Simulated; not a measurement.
Records of electronic-structure calculations.

```cif
data_mg3znses3
_symmetry_space_group_name_H-M 'Pmm2'
_symmetry_Int_Tables_number 25
_cell_length_a 3.9751
_cell_length_b 3.9996
_cell_length_c 11.3289
_cell_angle_alpha 90.000
_cell_angle_beta 90.000
_cell_angle_gamma 90.000
_cell_volume 180.12
loop_
_atom_site_label
_atom_site_type_symbol
_atom_site_symmetry_multiplicity
_atom_site_Wyckoff_symbol
_atom_site_fract_x
_atom_site_fract_y
_atom_site_fract_z
_atom_site_occupancy
Mg1 Mg 1 d 0.50000 0.50000 0.74675 1
Mg2 Mg 1 a 0.00000 0.00000 0.49577 1
Mg3 Mg 1 d 0.50000 0.50000 0.24573 1
S1 S 1 c 0.50000 0.00000 0.62192 1
S2 S 1 b 0.00000 0.50000 0.37151 1
S3 S 1 c 0.50000 0.00000 0.12177 1
Se1 Se 1 b 0.00000 0.50000 0.88658 1
Zn1 Zn 1 a 0.00000 0.00000 0.00997 1
_calc_subject '(ZnSe)1(MgS)3 [001] superlattice, started as zinc blende: relaxing the cell for a phonon run'
_calc_method 'DFT PBEsol, scalar-relativistic, plane waves, PAW'
_calc_program 'unnamed code'
_calc_settings_of_one_run 'cutoff 420 eV, 8×8×2 k-mesh, fixed occupations'
_calc_cost '4 runs, 57 s in all on 8 threads of Intel Xeon Platinum 8488C (Sapphire Rapids), shared host (the runs of this entry)'
_calc_notes 'The structure was built from a prototype and need not be the compound’s stable phase. The starting cell was built on a prototype and not taken from a measurement, so the phase need not exist.'
_calc_space_group_after_relaxation_within_0p01_a 'Pmm2'
_calc_lattice_constant_a '3.975 Å'
_calc_lattice_constant_b '4.000 Å'
_calc_lattice_constant_c '11.329 Å'
_calc_volume_per_atom '22.5 Å³'
_calc_gap_on_the_k_mesh '2.40 eV'
```

[Logs are printed without paths, hosts, clocks, repeated set-up lines and the standing remarks that a program may print on its own settings, such as how far it seeks lower states.]

[Hosts, paths, dates, database ids (printed as entryN), source tags and the programs' standing remarks are cut or masked in the printed files.]
